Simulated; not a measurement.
**From PBE to G0W0: WS2/WS2 (bilayer of trigonal-prismatic sheets, stacked parallel)**

Aim: the quasiparticle gap of WS2/WS2 (bilayer of trigonal-prismatic sheets, stacked parallel), starting from PBE.

Main program and level: unnamed code; PBE, then G0W0 on it, plane waves, PAW.

This is a report of a sequence of runs, with most program output left out.

### Step 1. The structure

The cell holds 6 atoms: 2 W and 4 S. Its edges and angles: a = 3.157 Å, b = 3.157 Å, c = 42.900 Å, α = 90.0°, β = 90.0°, γ = 120.0°. Regions: layer 1 (WS2), 3 atoms (1 W and 2 S); layer 2 (WS2), 3 atoms (1 W and 2 S). Vacuum lies along c.

Coordinates:

```cif
data_structure
_symmetry_space_group_name_H-M 'P 1'
_symmetry_Int_Tables_number 1
_cell_length_a 3.1570
_cell_length_b 3.1570
_cell_length_c 42.9000
_cell_angle_alpha 90.000
_cell_angle_beta 90.000
_cell_angle_gamma 120.000
_cell_volume 370.28
loop_
_atom_site_label
_atom_site_type_symbol
_atom_site_fract_x
_atom_site_fract_y
_atom_site_fract_z
_atom_site_occupancy
W1 W 0.33333 0.66667 0.42210 1
S2 S 0.66667 0.33333 0.45882 1
S3 S 0.66667 0.33333 0.38535 1
W4 W 0.33333 0.66667 0.57790 1
S5 S 0.66667 0.33333 0.61465 1
S6 S 0.66667 0.33333 0.54118 1
```

The structure was relaxed with PBE-D3(BJ). The runs that relaxed it are not among those shown. Spin-orbit coupling is left out unless a step names it. The Coulomb interaction is cut off across the vacuum.

### Step 2. The PBE band structure

Levels along a band path and on the mesh show where this functional puts the band edges.

This step: DFT, PBE, plane waves, PAW; PAW set soft_1.

input.yaml

```yaml
crystal:
  lattice:
    - [3.1569631836, 0.0, 0.0]
    - [-1.5784815918, 2.7340103158, 0.0]
    - [0.0, 0.0, 42.9]
  atoms:
    - { symbol: W, position: [0.3333333333, 0.6666666667, 0.4221039433] }
    - { symbol: S, position: [0.6666666667, 0.3333333333, 0.4588163664] }
    - { symbol: S, position: [0.6666666667, 0.3333333333, 0.385347574] }
    - { symbol: W, position: [0.3333333333, 0.6666666667, 0.5778960567] }
    - { symbol: S, position: [0.6666666667, 0.3333333333, 0.614652426] }
    - { symbol: S, position: [0.6666666667, 0.3333333333, 0.5411836336] }
  periodic: [true, true, false]
kpoints:
  mp_grid: { grid: [9, 9, 1] }
  band_path:
    path:
      - [0, 0, 0]
      - [0.5, 0, 0]
      - [0.3333333333333, 0.3333333333333, 0]
      - [0, 0, 0]
    npoints: 10
hamiltonian:
  xc: pbe
  pseudopotentials: { kind: paw, paw: { folder: soft_1 } }
scf:
  occupations: { method: fermi_dirac, width: 0.02 }
  n_extra_bands: 6
output:
  eigenvalues: true
  write_density: true
  write_potential: true
  elf: true
  volumetric_format: npy
```

Command:

```bash
> dft run input.yaml --threads 3 --pin off --max-ram 92160MiB --backend cuda --events-out ev --progress --plain --runs-dir out --devices 1 --max-vram 13GiB
```

Wall time 18 s (1 × NVIDIA H100 80GB HBM3 (shared by 6 runs) with 3 threads of AMD EPYC 7R13 (Zen 3), shared host); peak memory 0.99 GiB.

Numbers from this step:

```
filled bands                    : 26
gap                             : 1.661 eV
valence top at                  : Γ
conduction bottom at            : k = (0.167, 0.167, 0.000)
least direct gap                : 1.908 eV
cell height                     : 42.9 Å
thickness between outer atoms   : 9.837 Å
ionisation potential (top face) : 5.506 eV
electron affinity (top face)    : 3.844 eV
```

Over mesh and path the gap is 1.661 eV, from k = Γ to k = (0.167, 0.167, 0.000). The least direct gap found is 1.908 eV, at k = (0.333, 0.333, 0.000). On the 9×9×1 mesh alone the same run gives 1.747 eV, so that mesh misses an edge of PBE: 1.747 − 1.661 = +0.086 eV. The program's warnings for this run: xc potential rough in thin density.

The electronic bands at the labelled points (eV, zero at the top of the highest nominally filled band):

```tsv
point	band 23	band 24	band 25	band 26	band 27	band 28	band 29	band 30
Γ	-1.74	-1.74	-0.50	0.00	2.74	2.74	2.78	2.78
halfway	-2.10	-1.68	-1.14	-1.00	1.92	2.30	2.38	2.43
M	-1.41	-1.38	-1.22	-1.02	2.78	2.79	3.11	3.25
halfway	-2.56	-2.19	-0.66	-0.57	2.43	2.47	3.37	3.51
K	-2.80	-2.42	-0.21	-0.16	1.75	1.75	2.93	3.26
halfway	-1.74	-1.41	-1.09	-1.00	1.66	1.96	2.59	2.73
Γ	-1.74	-1.74	-0.50	0.00	2.74	2.74	2.78	2.78
```

ELF in the ca plane at fractional y = 0.333, with atoms of S within 0.2 Å of it. It is the smooth field of the valence electrons, not physical close to the nuclei.

Values, 5 rows by 16 columns, each cell a mean:
```
0.00 0.00 0.00 0.00 0.02 0.33 0.83 0.72 0.48 0.42 0.71 0.79 0.21 0.83 0.71 0.32
0.00 0.00 0.00 0.00 0.04 0.51 0.92 0.22 0.51 0.46 0.21 0.87 0.31 0.76 0.30 0.36
0.00 0.00 0.00 0.00 0.02 0.33 0.82 0.70 0.48 0.42 0.69 0.79 0.21 0.82 0.69 0.32
0.00 0.00 0.00 0.00 0.00 0.04 0.25 0.44 0.27 0.26 0.43 0.26 0.04 0.32 0.40 0.27
0.00 0.00 0.00 0.00 0.00 0.03 0.23 0.42 0.25 0.25 0.42 0.24 0.03 0.30 0.39 0.26
```
Columns run along c (16.0 Å, from fractional 0.22 to 0.59 of the cell), rows up along a (3.2 Å). Atoms in or near the plane, at fractional coordinates: S at (0.46, 0.67), S at (0.39, 0.67), S at (0.54, 0.67).

Valence density in the ca plane at fractional y = 0.333, with atoms of S within 0.2 Å of it. It is the smooth field of the valence electrons, not physical close to the nuclei.

Ten even steps from '0' (0.0 e/Å³) to '9' (1.1 e/Å³), each cell a mean:
```
00000000000000000136775333467752100025776433
00000000000000000279797422488795100149889522
00000000000000000388268422595397200169448622
00000000000000000269897422489895100148888532
00000000000000000125665333356642000024675433
00000000000000000001223465322210000001222356
00000000000000000000112477321100000000112368
00000000000000000012233354333210000001233345
```
Columns run along c (16.0 Å, from fractional 0.22 to 0.59 of the cell), rows up along a (3.2 Å). Atoms in or near the plane, at fractional coordinates: S at (0.46, 0.67), S at (0.39, 0.67), S at (0.54, 0.67).

### Step 3. One-shot GW

G0W0 replaces the xc potential by a self-energy built once from the orbitals of the start. Levels are corrected in the window of bands that the input names, at points of the mesh.

This step: G0W0 on PBE, plane waves, PAW; PAW set soft_1.

input.yaml, the sections that differ from step 2:

```yaml
kpoints:
  mp_grid: { grid: [9, 9, 1] }
scf:
  occupations: { method: fixed }
  convergence: { dr2_threshold: 1.0e-10 }
gw:
  n_empty_bands: 601
  ecut_chi: 80.0
  qp_bands: [v2, c2]
  qp_kpoints: band_edges
  screening: { model: contour_deformation }
# crystal, hamiltonian: as in step 2
# output: removed
```

Run time: 3.8 min. Hardware: 1 × NVIDIA H100 80GB HBM3 (shared by 6 runs) with 3 threads; peak memory 3 GiB.

Numbers from this step:

| Quantity | Value |
| --- | --- |
| bands summed | 627 |
| plane waves in the screening matrix | 579 |
| q-points in the mesh | 81 |
| G0W0 gap over the corrected points | 2.391 eV |
| k of the valence top | 0, 0, 0 |
| k of the conduction bottom | 0.1111, 0.2222, 0 |
| starting gap on the mesh | 1.747 eV |
| Z at the valence top | 0.7463 |
| Z at the conduction bottom | 0.7539 |
| least direct G0W0 gap over the corrected points | 2.603 eV |

Over 10 of 12 irreducible mesh points the G0W0 gap is 2.391 eV, from k = Γ to k = (0.111, 0.222, 0.000). The PBE gap of this run on the mesh is 1.747 eV. The two states that bound the G0W0 gap lie that far apart at the start, so the correction of the gap is 2.391 − 1.747 = +0.644 eV.

Labels follow the order of the start: v1 is the top filled band, c1 the lowest empty one; levels that stay degenerate share a row, the window can cut a multiplet, doubted levels are not marked in this list, bands outside the window were not corrected, and the list may be a part of the corrected levels. Levels before and after the correction, in eV, zero at the valence-band top of each column:

```tsv
	conduction bottom	valence top
Kohn-Sham	1.75	0.00
G0W0	2.39	0.00
```

```tsv
	level	occupation	energy (eV)
Kohn-Sham	Γ v2	2	-0.501
Kohn-Sham	Γ v1	2	0.000
Kohn-Sham	Γ c1-c2	0	2.744
Kohn-Sham	(0.111 0.222 0) v2	2	-1.149
Kohn-Sham	(0.111 0.222 0) v1	2	-1.052
Kohn-Sham	(0.111 0.222 0) c1	0	1.747
Kohn-Sham	(0.111 0.222 0) c2	0	2.038
G0W0	Γ v2	2	-0.572
G0W0	Γ v1	2	0.000
G0W0	Γ c1-c2	0	3.552
G0W0	(0.111 0.222 0) v2	2	-1.179
G0W0	(0.111 0.222 0) v1	2	-1.073
G0W0	(0.111 0.222 0) c1	0	2.391
G0W0	(0.111 0.222 0) c2	0	2.744
```

The parts of the quasiparticle energy for the two states that bound the G0W0 gap, in eV on the run's own scale (QP = start + Σx + Σc − Vxc, with Σc at the quasiparticle energy):

```tsv
edge	k	band	start	Σx	Σc	Vxc	Z	QP
valence top	Γ	26	−5.505	−18.881	0.775	−17.922	0.746	−5.689
conduction bottom	(0.111, 0.222, 0.000)	27	−3.759	−13.009	−3.577	−17.048	0.754	−3.297
```

### Step 4. Spin-orbit coupling in PBE

This run has two-component orbitals with spin-orbit coupling.

This step: DFT, PBE with spin-orbit coupling, plane waves, PAW; PAW set soft_1.

input.yaml, as its differences from that of step 3:

```diff
@@ -15,13 +15,19 @@
   mp_grid: { grid: [9, 9, 1] }
+  band_path:
+    path:
+      - [0.0, 0.0, 0.0]
+      - [0.5, 0.0, 0.0]
+      - [0.3333333333, 0.3333333333, 0.0]
+      - [0.1666666667, 0.1666666667, 0.0]
+    npoints: 1
 hamiltonian:
   xc: pbe
-  pseudopotentials: { kind: paw, paw: { folder: soft_1 } }
+  pseudopotentials: { kind: paw_fr, paw: { folder: soft_1 } }
 scf:
   occupations: { method: fixed }
-  convergence: { dr2_threshold: 1.0e-10 }
-gw:
-  n_empty_bands: 601
-  ecut_chi: 80.0
-  qp_bands: [v2, c2]
-  qp_kpoints: band_edges
-  screening: { model: contour_deformation }
+  n_extra_bands: 12
+magnetization:
+  noncollinear: true
+  spin_orbit: true
+output:
+  eigenvalues: true
```

Run time: 15 s. Hardware: 1 × NVIDIA H100 80GB HBM3 (shared by 6 runs) with 3 threads; peak memory 1 GiB.

This step gave:

```yaml
gap: 1.479 eV
valence_top_at: K
conduction_bottom_at: k = (0.167, 0.167, 0.000)
least_direct_gap: 1.641 eV
cell_height: 42.9 Å
thickness_between_outer_atoms: 9.837 Å
ionisation_potential_top_face: 5.444 eV
electron_affinity_top_face: 3.965 eV
```

Over mesh and listed points the gap is 1.479 eV, from k = (0.333, 0.333, 0.000) to k = (0.167, 0.167, 0.000). The least direct gap found is 1.641 eV, at k = (0.333, 0.333, 0.000). On the 9×9×1 mesh alone the same run gives 1.568 eV, so that mesh misses an edge of PBE+SOC: 1.568 − 1.479 = +0.089 eV. PBE+SOC against PBE: 1.479 − 1.661 = −0.182 eV. Mesh, set of files and cutoff are the same, but the valence top lies at another k point, so this need not be the shift of one pair of states. The spin-orbit run sees mesh and listed points alone, so its gap is an upper bound: the coupling can move an edge off these points, the more so as this crystal has no centre of inversion, and the change over the zone, its sign included where it is small, is not known.

### Step 5. Side by side

Each gap is the least one over the points named; times are wall times on shared hosts, not benchmarks. A G0W0 time includes the run's own self-consistent start. Runs with listed points see these and the mesh alone, so an edge that moves elsewhere is missed. Rows marked * are further runs, not shown as steps, whose inputs differ from the G0W0 step on the same start in the columns given; solver thresholds can differ too.

```tsv
level	mesh	files, cutoff	bands summed, screening	points	gap (eV)	valence top	conduction bottom	least direct gap (eV)	time
PBE	9×9×1	soft_1 PAW, 420 eV	-	mesh and path	1.661	Γ	(0.167, 0.167, 0.000)	1.908	18 s
PBE+SOC	9×9×1	soft_1 PAW, 420 eV	-	mesh and listed points	1.479	(0.333, 0.333, 0.000)	(0.167, 0.167, 0.000)	1.641	15 s
G0W0@PBE*	9×9×1	soft_1 PAW, 420 eV	271, 44 eV	10 of 12 irreducible mesh points	2.355	Γ	(0.111, 0.222, 0.000)	2.630	44 s
G0W0@PBE	9×9×1	soft_1 PAW, 420 eV	627, 80 eV	10 of 12 irreducible mesh points	2.391	Γ	(0.111, 0.222, 0.000)	2.603	3.8 min
```

### Step 6. Results

```
PBE gap over mesh and path                         : 1.661 eV, from k = Γ to k = (0.167, 0.167, 0.000)
G0W0@PBE gap over 10 of 12 irreducible mesh points : 2.391 eV, from k = Γ to k = (0.111, 0.222, 0.000)
PBE+SOC gap over mesh and listed points            : 1.479 eV
GW settings                                        : 9×9×1 mesh, 601 empty bands, screening to 80 eV, PAW set soft_1 files
known limits                                       : finite bands, screening cutoff and k mesh; no spin-orbit coupling in G0W0
```

In words: Over 10 of 12 irreducible mesh points the G0W0 gap is 2.391 eV, from k = Γ to k = (0.111, 0.222, 0.000). The PBE gap of this run on the mesh is 1.747 eV. The two states that bound the G0W0 gap lie that far apart at the start, so the correction of the gap is 2.391 − 1.747 = +0.644 eV. The valence state moves by −5.689 − (−5.505) = −0.184 eV and the conduction state by −3.297 − (−3.759) = +0.462 eV, on the run's own scale; with 271 bands the edge states move by +0.124 and +0.732 eV, so the split between the edges depends on the bands and cutoff. Over mesh and path, PBE puts the conduction bottom at k = (0.167, 0.167, 0.000), where no G0W0 correction was computed. The G0W0 gap over the whole zone is therefore not known from this run; at its settings it can only be equal to or under the 2.391 eV found, and no correction is carried over from another point. For the start itself the gap is 1.661 eV over mesh and path and 1.747 eV on the mesh of the G0W0 run. From 271 bands and 44 eV to 627 bands and 80 eV the gap moves by 2.391 − 2.355 = +0.036 eV; bands and screening cutoff rise together, so their parts are not told apart. Two runs can't test a law of convergence, so the limit is not known. PBE+SOC against PBE: 1.479 − 1.661 = −0.182 eV. Mesh, set of files and cutoff are the same, but the valence top lies at another k point, so this need not be the shift of one pair of states. The spin-orbit run sees mesh and listed points alone, so its gap is an upper bound: the coupling can move an edge off these points, the more so as this crystal has no centre of inversion, and the change over the zone, its sign included where it is small, is not known. What spin-orbit coupling does to the G0W0 levels was not computed, so no sum with the G0W0 gap is formed. The G0W0 runs are scalar-relativistic. No pair of G0W0 runs that differ in the mesh alone is shown (9×9×1 is a supercell whose nearest images lie 28 Å apart), so the error from the mesh is not known here. G0W0 is shown with one set of atomic data (soft_1 PAW), so the error from the files is not known here.

[Paths, hosts, dates, memory and timing lines, banners, echoed tables and standing remarks are left out of the program output.]

[Logs are printed without paths, hosts, clocks, repeated set-up lines and the standing remarks that a program may print on its own settings, such as how far it seeks lower states.]

[Runs of the session that timed out or met a known fault of the program may be left out.]

[Cells called generated may have been cut or substituted from an entry of the Crystallography Open Database or the Materials Project.]

[Hosts, paths, dates, database ids (printed as entryN), source tags and the programs' standing remarks are cut or masked in the printed files.]
